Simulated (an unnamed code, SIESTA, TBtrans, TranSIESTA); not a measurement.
# Green-function transport: 2 layers of Ca in Na(110), on the host's in-plane sites, part 3 of 5

A study of how the conductance of 2 layers of Ca in Na(110), on the host's in-plane sites changes with the level of theory. The current runs along the third cell vector; the first and last atoms are layers of the leads.

SIESTA 5.4.2, TranSIESTA 5.4.2, TBtrans 5.4.2 and the unnamed code; PBE, numerical atomic orbitals (DZP), PseudoDojo norm-conserving files converted to PSML; other levels are named step by step (the session's first sound run).

So far, transmission at the Fermi level: step 4 (transmission at zero bias, case PBE, DZP) 0.726; step 5 (unnamed code, PBE, case plane waves) 0.734. Also open channels of the lead: step 4 0.863.

### 6. Self-consistent junction, 0 V, case basis SZ

This step: PBE, numerical atomic orbitals (SZ), PseudoDojo norm-conserving files converted to PSML; open system by non-equilibrium Green functions (TranSIESTA 5.4.2).

Changed here: basis SZ. A smaller basis is cheaper as a rule and a larger one more complete; the conductance shows what that is worth. The electrode was run again at this level first.

The input, DEV.fdf:

```
SystemLabel DEV
NumberOfAtoms 14
NumberOfSpecies 2
%block ChemicalSpeciesLabel
  1 11 Na
  2 20 Ca
%endblock ChemicalSpeciesLabel
LatticeConstant 1.0 Ang
%block LatticeVectors
  4.200000 0.000000 0.000000
  2.100000 2.969848 0.000000
  0.000000 0.000000 42.380413
%endblock LatticeVectors
AtomicCoordinatesFormat Ang
%block AtomicCoordinatesAndAtomicSpecies
  0.000000 0.000000 1.484924 1
  2.100000 0.000000 4.454773 1
  0.000000 0.000000 7.424621 1
  2.100000 0.000000 10.394470 1
  0.000000 0.000000 13.364318 1
  2.100000 0.000000 16.334167 1
  0.000000 0.000000 19.504649 2
  2.100000 0.000000 22.875764 2
  0.000000 0.000000 26.046247 1
  2.100000 0.000000 29.016095 1
  0.000000 0.000000 31.985943 1
  2.100000 0.000000 34.955792 1
  0.000000 0.000000 37.925640 1
  2.100000 0.000000 40.895489 1
%endblock AtomicCoordinatesAndAtomicSpecies
XC.Functional GGA
XC.Authors PBE
PAO.BasisSize SZ
PAO.EnergyShift 0.01 Ry
PAO.SplitNorm 0.15
Mesh.Cutoff 300 Ry
ElectronicTemperature 300 K
Spin non-polarized
MaxSCFIterations 200
SCF.MustConverge true
SCF.DM.Tolerance 0.002
SCF.H.Tolerance 0.03 eV
TS.SCF.DM.Tolerance 0.0001
TS.SCF.H.Tolerance 2.205e-04 Ry
SCF.Mixer.Method Pulay
SCF.Mixer.Weight 0.05
SCF.Mixer.History 10
WriteMullikenPop 1
%block kgrid.MonkhorstPack
  6 0 0 0.0
  0 8 0 0.0
  0 0 2 0.0
%endblock kgrid.MonkhorstPack
%block TS.Elecs
  Left
  Right
%endblock TS.Elecs
%block TS.Elec.Left
  HS ELEC.TSHS
  DM-init bulk
  chemical-potential Left
  semi-inf-direction -A3
  electrode-position 1
  bulk true
  Eta 0.0001 eV
  Out-of-core true
  tbt.Out-of-core false
%endblock TS.Elec.Left
%block TS.Elec.Right
  HS ELEC.TSHS
  DM-init bulk
  chemical-potential Right
  semi-inf-direction +A3
  electrode-position end -1
  bulk true
  Eta 0.0001 eV
  Out-of-core true
  tbt.Out-of-core false
%endblock TS.Elec.Right
%block TS.ChemPots
  Left
  Right
%endblock TS.ChemPots
%block TS.ChemPot.Left
  mu V/2
  contour.eq
    begin
      C-Left
      T-Left
    end
%endblock TS.ChemPot.Left
%block TS.Contour.C-Left
  part circle
  from -80.0 eV + V/2 to -10 kT + V/2
  points 40
  method g-legendre
%endblock TS.Contour.C-Left
%block TS.Contour.T-Left
  part tail
  from prev to inf
  points 10
  method g-fermi
%endblock TS.Contour.T-Left
%block TS.ChemPot.Right
  mu -V/2
  contour.eq
    begin
      C-Right
      T-Right
    end
%endblock TS.ChemPot.Right
%block TS.Contour.C-Right
  part circle
  from -80.0 eV - V/2 to -10 kT - V/2
  points 40
  method g-legendre
%endblock TS.Contour.C-Right
%block TS.Contour.T-Right
  part tail
  from prev to inf
  points 10
  method g-fermi
%endblock TS.Contour.T-Right
TS.Elecs.Neglect.Principal true
TS.Contours.Eq.Pole 2.5 eV
%block TS.Contours.nEq
  neq
%endblock TS.Contours.nEq
%block TS.Contour.nEq.neq
  part line
  from -|V|/2 - 5 kT to |V|/2 + 5 kT
  delta 0.02 eV
  method mid-rule
%endblock TS.Contour.nEq.neq
Diag.ParallelOverK true
SaveElectrostaticPotential true
DM.UseSaveDM true
SolutionMethod transiesta
TS.Voltage 0 eV
TS.SCF.dQ.Converge false
TS.Contours.nEq.Eta 0.005 eV
```

Launch:

```console
> OMP_NUM_THREADS=1 mpirun -n 4 siesta DEV.fdf > sz.scf0.out
```

What it wrote:

```text
[...]
initatomlists: Number of atoms, orbitals, and projectors:     14    70   132
siesta: k-grid: Number of k-points = 58
ts: Voltage                                         =    0.0000 Volts
Attempting to read DM, EDM from TSDE file... Failed...
Attempting to read DM from file... Failed...
InitMesh: MESH = 40 x 36 x 480 = 691200
[...]
iscf     Eharris(eV)        E_KS(eV)     FreeEng(eV)     dDmax    Ef(eV) dHmax(eV)
[...]
ts-scf:   10   -19897.686529   -19897.693449   -19897.693449  0.000802 -2.572750  0.181485
[...]
ts-scf:   12   -19897.686516   -19897.686811   -19897.686811  0.000216 -2.572750  0.000091
ts-q:    55.905    35.945     0.075    35.945     0.075  0.182E-02
ts-scf:   13   -19897.686727   -19897.686771   -19897.686771  0.000012 -2.572750  0.000147
[...]
SCF Convergence by DM+H criterion
max |DM_out - DM_in|         :     0.0000115032
max |H_out - H_in|      (eV) :     0.0001465406
     Q(TS) - Q(dev)          :     0.0018249440
SCF cycle converged after 13 iterations
Total charge                  [Q]  :    128.00182
Excess charge                [dQ]  :  1.82494E-03
siesta:         Total =  -17010.239950
siesta:         Fermi =      -2.572750
Job completed
```

The open region is not held to a fixed charge; it ends 0.0018 electron over neutrality, which is small.

### 7. T(E) at 0 V, case basis SZ

This step: PBE, numerical atomic orbitals (SZ), PseudoDojo norm-conserving files converted to PSML; open system by non-equilibrium Green functions (TBtrans 5.4.2).

The input, TBT.fdf:

```
TS.Voltage 0 eV
%block TBT.k
  12 0 0 0.0
  0 14 0 0.0
  0 0 1 0.0
%endblock TBT.k
%block TBT.Contour.line
  from -1.02 eV to 1.02 eV
  delta 0.04 eV
  method mid-rule
%endblock TBT.Contour.line
TBT.T.Bulk true
TBT.DOS.Gf true
TBT.T.Eig 0
TBT.Elecs.Eta 0.0001 eV
%include DEV.fdf
```

Launch:

```console
> OMP_NUM_THREADS=1 mpirun -n 4 tbtrans TBT.fdf > sz.tbt0.out
```

What it wrote:

```text
[set-up: chosen lines alone; mixer, timer, moment and ruler lines and repeats of a warning are left out throughout]
                           *  WELCOME TO TBtrans  *
reinit: Reading from file TBT.fdf
reinit: System Label: DEV
tbt: Number of transport k-points = 86
tbt: Electronic temperature (reference)             =  300.0000 K
tbt: No applied bias
tbt:           >> Electrodes <<
tbt: >> Left
tbt:   Chemical shift                               =    0.000000 eV
tbt:   Electronic temperature                       =  300.000000 K
[...]
tbt:   Electronic temperature                       =  300.000000 K
tbt:   Electrode self-energy imaginary Eta          =  0.1000E-03 eV
ts:              >> TBtrans contour <<
 Left principal cell is perfect!
 Right principal cell is perfect!
Region (6): [A]-device
  [ 5 -- 10 ]
  [ 1 -- 4 ]
  [ 5 -- 6 ]
  [ 11 -- 14 ]
  [ 9 -- 10 ]
Region (4): [TRI] device region
tbt: Estimated file size of DEV.TBT.nc: 1.228 MB
[...]
Currents (ensure entire Fermi function window):
Left -> Right, V [V] / I [A]:  0.00000     V /  0.00000     A
Left -> Right, V [V] / P [W]:  0.00000     V /  0.00000     W
```

One spin. Transmission against energy, zero at the Fermi level:

energy (eV), transmission and a bar from the least value:
```
   -1.000      0.273 ###########################
   -0.960      0.275 ###########################
   -0.880      0.278 ############################
   -0.840      0.279 ############################
   -0.800      0.280 #############################
   -0.720      0.282 #############################
   -0.680      0.283 ##############################
   -0.640      0.283 ##############################
   -0.560      0.284 ##############################
   -0.520      0.284 ##############################
   -0.440      0.283 ##############################
   -0.400      0.282 #############################
   -0.360      0.281 #############################
   -0.280      0.278 ############################
   -0.240      0.277 ############################
   -0.200      0.275 ###########################
   -0.120      0.271 ##########################
   -0.080      0.269 #########################
   -0.040      0.267 #########################
    0.000      0.265 ########################
    0.040      0.263 #######################
    0.080      0.260 ######################
    0.120      0.258 ######################
    0.200      0.252 ####################
    0.240      0.249 ###################
    0.280      0.246 ##################
    0.360      0.239 ################
    0.400      0.236 ###############
    0.440      0.233 ##############
    0.520      0.227 ############
    0.560      0.224 ###########
    0.640      0.218 #########
    0.680      0.214 ########
    0.720      0.211 #######
    0.800      0.205 #####
    0.840      0.202 ####
    0.880      0.199 ###
    0.960      0.193 #
    1.000      0.191
```

The conductance is 0.265 G0, 0.36 times that of the case PBE, DZP. The thermopower is positive, since T(E) falls through the Fermi level. By hand: Mott's formula S = −(π²k²T/3e) d ln T/dE has the factor 7.33 µV/K × eV at 300 K; T(−0.05 eV) = 0.2676 and T(+0.05 eV) = 0.2620 give a slope of -0.211 per eV and S ≈ 1.55 µV/K, against 1.55 from the full integral. Per area that is a resistance of 0.00608 Ω µm², or 4.23 fΩ m² once the contact resistance of the lead's 0.8725 channels (thermal mean) is taken off.

### 8. The junction at zero bias, case basis TZP, energy shift 0.002 Ry

This step: PBE, numerical atomic orbitals (TZP), PseudoDojo norm-conserving files converted to PSML; open system by non-equilibrium Green functions (TranSIESTA 5.4.2).

Changed here: basis TZP, energy shift 0.002 Ry. A smaller basis is cheaper as a rule and a larger one more complete; the conductance shows what that is worth. The electrode was run again at this level first.

DEV.fdf: that of step 6 with these lines changed.

```diff
@@ -32,4 +32,4 @@
 XC.Authors PBE
-PAO.BasisSize SZ
-PAO.EnergyShift 0.01 Ry
+PAO.BasisSize TZP
+PAO.EnergyShift 0.002 Ry
 PAO.SplitNorm 0.15
```

Launch:

```console
> OMP_NUM_THREADS=1 mpirun -n 4 siesta DEV.fdf > long.scf0.out
```

What it wrote:

```text
[...]
initatomlists: Number of atoms, orbitals, and projectors:     14   140   132
siesta: k-grid: Number of k-points = 58
ts: Voltage                                         =    0.0000 Volts
Attempting to read DM, EDM from TSDE file... Failed...
Attempting to read DM from file... Failed...
InitMesh: MESH = 40 x 36 x 480 = 691200
[...]
iscf     Eharris(eV)        E_KS(eV)     FreeEng(eV)     dDmax    Ef(eV) dHmax(eV)
[...]
ts-scf:  157   -19849.013972   -19849.012205   -19849.012205  0.000591 -3.978553  0.004124
[...]
ts-scf:  159   -19849.013418   -19849.013542   -19849.013542  0.000120 -3.978553  0.001497
ts-q:    55.678    35.654     0.334    35.654     0.334 -0.200E-03
ts-scf:  160   -19849.013037   -19849.013291   -19849.013291  0.000073 -3.978553  0.000440
[...]
SCF Convergence by DM+H criterion
max |DM_out - DM_in|         :     0.0000733463
max |H_out - H_in|      (eV) :     0.0004399965
     Q(TS) - Q(dev)          :    -0.0001996167
SCF cycle converged after 160 iterations
Total charge                  [Q]  :    127.99980
Excess charge                [dQ]  : -1.99617E-04
siesta:         Total =  -17030.385547
siesta:         Fermi =      -3.978553
Job completed
```

The open region is not held to a fixed charge; it ends 2.0e-4 electron under neutrality, which is small.

### 9. Transmission at zero bias, case basis TZP, energy shift 0.002 Ry

This step: PBE, numerical atomic orbitals (TZP), PseudoDojo norm-conserving files converted to PSML; open system by non-equilibrium Green functions (TBtrans 5.4.2).

TBT.fdf is that of step 7.

Launch:

```console
> OMP_NUM_THREADS=1 mpirun -n 4 tbtrans TBT.fdf > long.tbt0.out
```

What it wrote:

```text
[set-up: chosen lines alone; mixer, timer, moment and ruler lines and repeats of a warning are left out throughout]
                           *  WELCOME TO TBtrans  *
reinit: Reading from file TBT.fdf
reinit: System Label: DEV
tbt: Number of transport k-points = 86
tbt: Electronic temperature (reference)             =  300.0000 K
tbt: No applied bias
tbt:           >> Electrodes <<
tbt: >> Left
tbt:   Chemical shift                               =    0.000000 eV
tbt:   Electronic temperature                       =  300.000000 K
[...]
tbt:   Chemical shift                               =    0.000000 eV
tbt:   Electronic temperature                       =  300.000000 K
tbt:   Electrode self-energy imaginary Eta          =  0.1000E-03 eV
ts:              >> TBtrans contour <<
 Left principal cell is perfect!
 Right principal cell is perfect!
Region (6): [A]-device
  [ 5 -- 10 ]
  [ 1 -- 4 ]
  [ 5 -- 7 ]
  [ 11 -- 14 ]
  [ 8 -- 10 ]
Region (2): [TRI] device region
tbt: Estimated file size of DEV.TBT.nc: 2.400 MB
[...]
Currents (ensure entire Fermi function window):
Left -> Right, V [V] / I [A]:  0.00000     V /  0.00000     A
Left -> Right, V [V] / P [W]:  0.00000     V /  0.00000     W
```

One spin. Table of transmission by energy, zero at the Fermi level:

| energy (eV) | transmission |
| --- | --- |
| -1.000 | 0.495 |
| -0.920 | 0.519 |
| -0.800 | 0.552 |
| -0.720 | 0.569 |
| -0.600 | 0.597 |
| -0.520 | 0.612 |
| -0.440 | 0.640 |
| -0.320 | 0.663 |
| -0.240 | 0.681 |
| -0.160 | 0.692 |
| -0.040 | 0.721 |
| 0.000 | 0.731 |
| 0.040 | 0.749 |
| 0.160 | 0.779 |
| 0.240 | 0.782 |
| 0.320 | 0.769 |
| 0.440 | 0.783 |
| 0.520 | 0.804 |
| 0.600 | 0.801 |
| 0.680 | 0.808 |
| 0.720 | 0.807 |
| 0.800 | 0.784 |
| 0.920 | 0.732 |
| 1.000 | 0.677 |

The conductance is 0.734 G0, 0.93 % over that of the case PBE, DZP. Per area that is a resistance of 0.00219 Ω µm², or 0.324 fΩ m² once the contact resistance of the lead's 0.8617 channels (thermal mean) is taken off.

### 10. The junction at zero bias, case basis TZP

This step: PBE, numerical atomic orbitals (TZP), PseudoDojo norm-conserving files converted to PSML; open system by non-equilibrium Green functions (TranSIESTA 5.4.2).

Changed here: basis TZP. A smaller basis is cheaper as a rule and a larger one more complete; the conductance shows what that is worth. The electrode was run again at this level first.

DEV.fdf: that of step 8 with these lines changed.

```diff
@@ -33,3 +33,3 @@
 PAO.BasisSize TZP
-PAO.EnergyShift 0.002 Ry
+PAO.EnergyShift 0.01 Ry
 PAO.SplitNorm 0.15
```

Launch:

```console
> OMP_NUM_THREADS=1 mpirun -n 4 siesta DEV.fdf > tzp.scf0.out
```

What it wrote:

```text
[...]
initatomlists: Number of atoms, orbitals, and projectors:     14   140   132
siesta: k-grid: Number of k-points = 58
ts: Voltage                                         =    0.0000 Volts
Attempting to read DM, EDM from TSDE file... Failed...
Attempting to read DM from file... Failed...
InitMesh: MESH = 40 x 36 x 480 = 691200
[...]
iscf     Eharris(eV)        E_KS(eV)     FreeEng(eV)     dDmax    Ef(eV) dHmax(eV)
[...]
ts-scf:   25   -19854.705855   -19854.704251   -19854.704251  0.000081 -3.432322  0.006974
[...]
ts-scf:   27   -19854.695114   -19854.701444   -19854.701444  0.000115 -3.432322  0.000341
ts-q:    55.859    35.855     0.143    35.855     0.143 -0.752E-04
ts-scf:   28   -19854.701618   -19854.701527   -19854.701527  0.000009 -3.432322  0.000708
[...]
SCF Convergence by DM+H criterion
max |DM_out - DM_in|         :     0.0000094287
max |H_out - H_in|      (eV) :     0.0007079823
     Q(TS) - Q(dev)          :    -0.0000751675
SCF cycle converged after 28 iterations
Total charge                  [Q]  :    127.99992
Excess charge                [dQ]  : -7.51675E-05
siesta:         Total =  -17023.376962
siesta:         Fermi =      -3.432322
Job completed
```

The open region is not held to a fixed charge; it ends 7.5e-5 electron under neutrality, which is small.

### 11. T(E) at 0 V, case basis TZP

This step: PBE, numerical atomic orbitals (TZP), PseudoDojo norm-conserving files converted to PSML; open system by non-equilibrium Green functions (TBtrans 5.4.2).

TBT.fdf is that of step 9.

Launch:

```console
> OMP_NUM_THREADS=1 mpirun -n 4 tbtrans TBT.fdf > tzp.tbt0.out
```

What it wrote:

```text
[set-up: chosen lines alone; mixer, timer, moment and ruler lines and repeats of a warning are left out throughout]
                           *  WELCOME TO TBtrans  *
reinit: Reading from file TBT.fdf
reinit: System Label: DEV
tbt: Number of transport k-points = 86
tbt: Electronic temperature (reference)             =  300.0000 K
tbt: No applied bias
tbt:           >> Electrodes <<
tbt: >> Left
tbt:   Chemical shift                               =    0.000000 eV
tbt:   Electronic temperature                       =  300.000000 K
[...]
tbt:   Chemical shift                               =    0.000000 eV
tbt:   Electronic temperature                       =  300.000000 K
tbt:   Electrode self-energy imaginary Eta          =  0.1000E-03 eV
ts:              >> TBtrans contour <<
 Left principal cell is perfect!
 Right principal cell is perfect!
Region (6): [A]-device
  [ 5 -- 10 ]
  [ 1 -- 4 ]
  [ 5 -- 6 ]
  [ 11 -- 14 ]
  [ 9 -- 10 ]
Region (4): [TRI] device region
tbt: Estimated file size of DEV.TBT.nc: 2.399 MB
[...]
Currents (ensure entire Fermi function window):
Left -> Right, V [V] / I [A]:  0.00000     V /  0.00000     A
Left -> Right, V [V] / P [W]:  0.00000     V /  0.00000     W
```

One spin. Transmission against energy, zero at the Fermi level:

| energy (eV) | transmission |
| --- | --- |
| -1.000 | 0.492 |
| -0.920 | 0.516 |
| -0.800 | 0.551 |
| -0.720 | 0.568 |
| -0.600 | 0.596 |
| -0.520 | 0.613 |
| -0.440 | 0.638 |
| -0.320 | 0.663 |
| -0.240 | 0.681 |
| -0.160 | 0.693 |
| -0.040 | 0.722 |
| 0.000 | 0.732 |
| 0.040 | 0.749 |
| 0.160 | 0.778 |
| 0.240 | 0.781 |
| 0.320 | 0.770 |
| 0.440 | 0.805 |
| 0.520 | 0.800 |
| 0.600 | 0.812 |
| 0.720 | 0.815 |
| 0.800 | 0.800 |
| 0.920 | 0.739 |
| 1.000 | 0.677 |

The conductance is 0.734 G0, 0.95 % over that of the case PBE, DZP. By hand: Mott's formula S = −(π²k²T/3e) d ln T/dE has the factor 7.33 µV/K × eV at 300 K; T(−0.05 eV) = 0.7189 and T(+0.05 eV) = 0.7515 give a slope of 0.443 per eV and S ≈ -3.25 µV/K, against -3.00 from the full integral. Per area that is a resistance of 0.00219 Ω µm², or 0.318 fΩ m² once the contact resistance of the lead's 0.8591 channels (thermal mean) is taken off.

### 12. The junction at zero bias, case periodic cell

This step: PBE, numerical atomic orbitals (DZP), PseudoDojo norm-conserving files converted to PSML; periodic run of the junction (SIESTA 5.4.2).

Changed here: periodic cell. A periodic run needs no contour and no self-energies in its cycle; at zero bias it agrees with the open one where the leads screen well.

DEV.fdf: that of step 10 with these lines changed.

```diff
@@ -32,3 +32,3 @@
 XC.Authors PBE
-PAO.BasisSize TZP
+PAO.BasisSize DZP
 PAO.EnergyShift 0.01 Ry
@@ -40,6 +40,4 @@
 SCF.MustConverge true
-SCF.DM.Tolerance 0.002
-SCF.H.Tolerance 0.03 eV
-TS.SCF.DM.Tolerance 0.0001
-TS.SCF.H.Tolerance 2.205e-04 Ry
+SCF.DM.Tolerance 0.0001
+SCF.H.Tolerance 0.001 eV
 SCF.Mixer.Method Pulay
@@ -137,5 +135,3 @@
 DM.UseSaveDM true
-SolutionMethod transiesta
-TS.Voltage 0 eV
-TS.SCF.dQ.Converge false
-TS.Contours.nEq.Eta 0.005 eV
+SolutionMethod diagon
+TS.HS.Save true
```

Launch:

```console
> OMP_NUM_THREADS=1 mpirun -n 4 siesta DEV.fdf > periodic.scf0.out
```

What it wrote:

```text
[...]
initatomlists: Number of atoms, orbitals, and projectors:     14   126   132
siesta: k-grid: Number of k-points = 58
Attempting to read DM from file... Failed...
InitMesh: MESH = 40 x 36 x 480 = 691200
[...]
iscf     Eharris(eV)        E_KS(eV)     FreeEng(eV)     dDmax    Ef(eV) dHmax(eV)
[...]
scf:   20   -17023.039173   -17023.039028   -17023.060720  0.001067 -3.204252  0.042895
   scf:   21   -17023.039080   -17023.039064   -17023.060744  0.000378 -3.204281  0.004707
   scf:   22   -17023.039069   -17023.039066   -17023.060744  0.000084 -3.204302  0.001704
   scf:   23   -17023.039066   -17023.039066   -17023.060745  0.000013 -3.204307  0.000271
[...]
SCF Convergence by DM+H criterion
max |DM_out - DM_in|         :     0.0000129016
max |H_out - H_in|      (eV) :     0.0002713892
SCF cycle converged after 23 iterations
siesta:         Total =  -17023.039066
siesta:         Fermi =      -3.204307
Job completed
```

Counted from each run's Fermi level, the end layer's on-site energies lie 0.010 eV from those of the bulk electrode, a small step on average.

(Continued in part 4 of 5.)

[Logs are printed without paths, hosts, clocks, repeated set-up lines and the standing remarks that a program may print on its own settings, such as how far it seeks lower states.]

[Hosts, paths, dates, database ids (printed as entryN), source tags and the programs' standing remarks are cut or masked in the printed files.]

[The hand estimate by Mott's formula is printed only where it lies within 25 % of the full integral.]
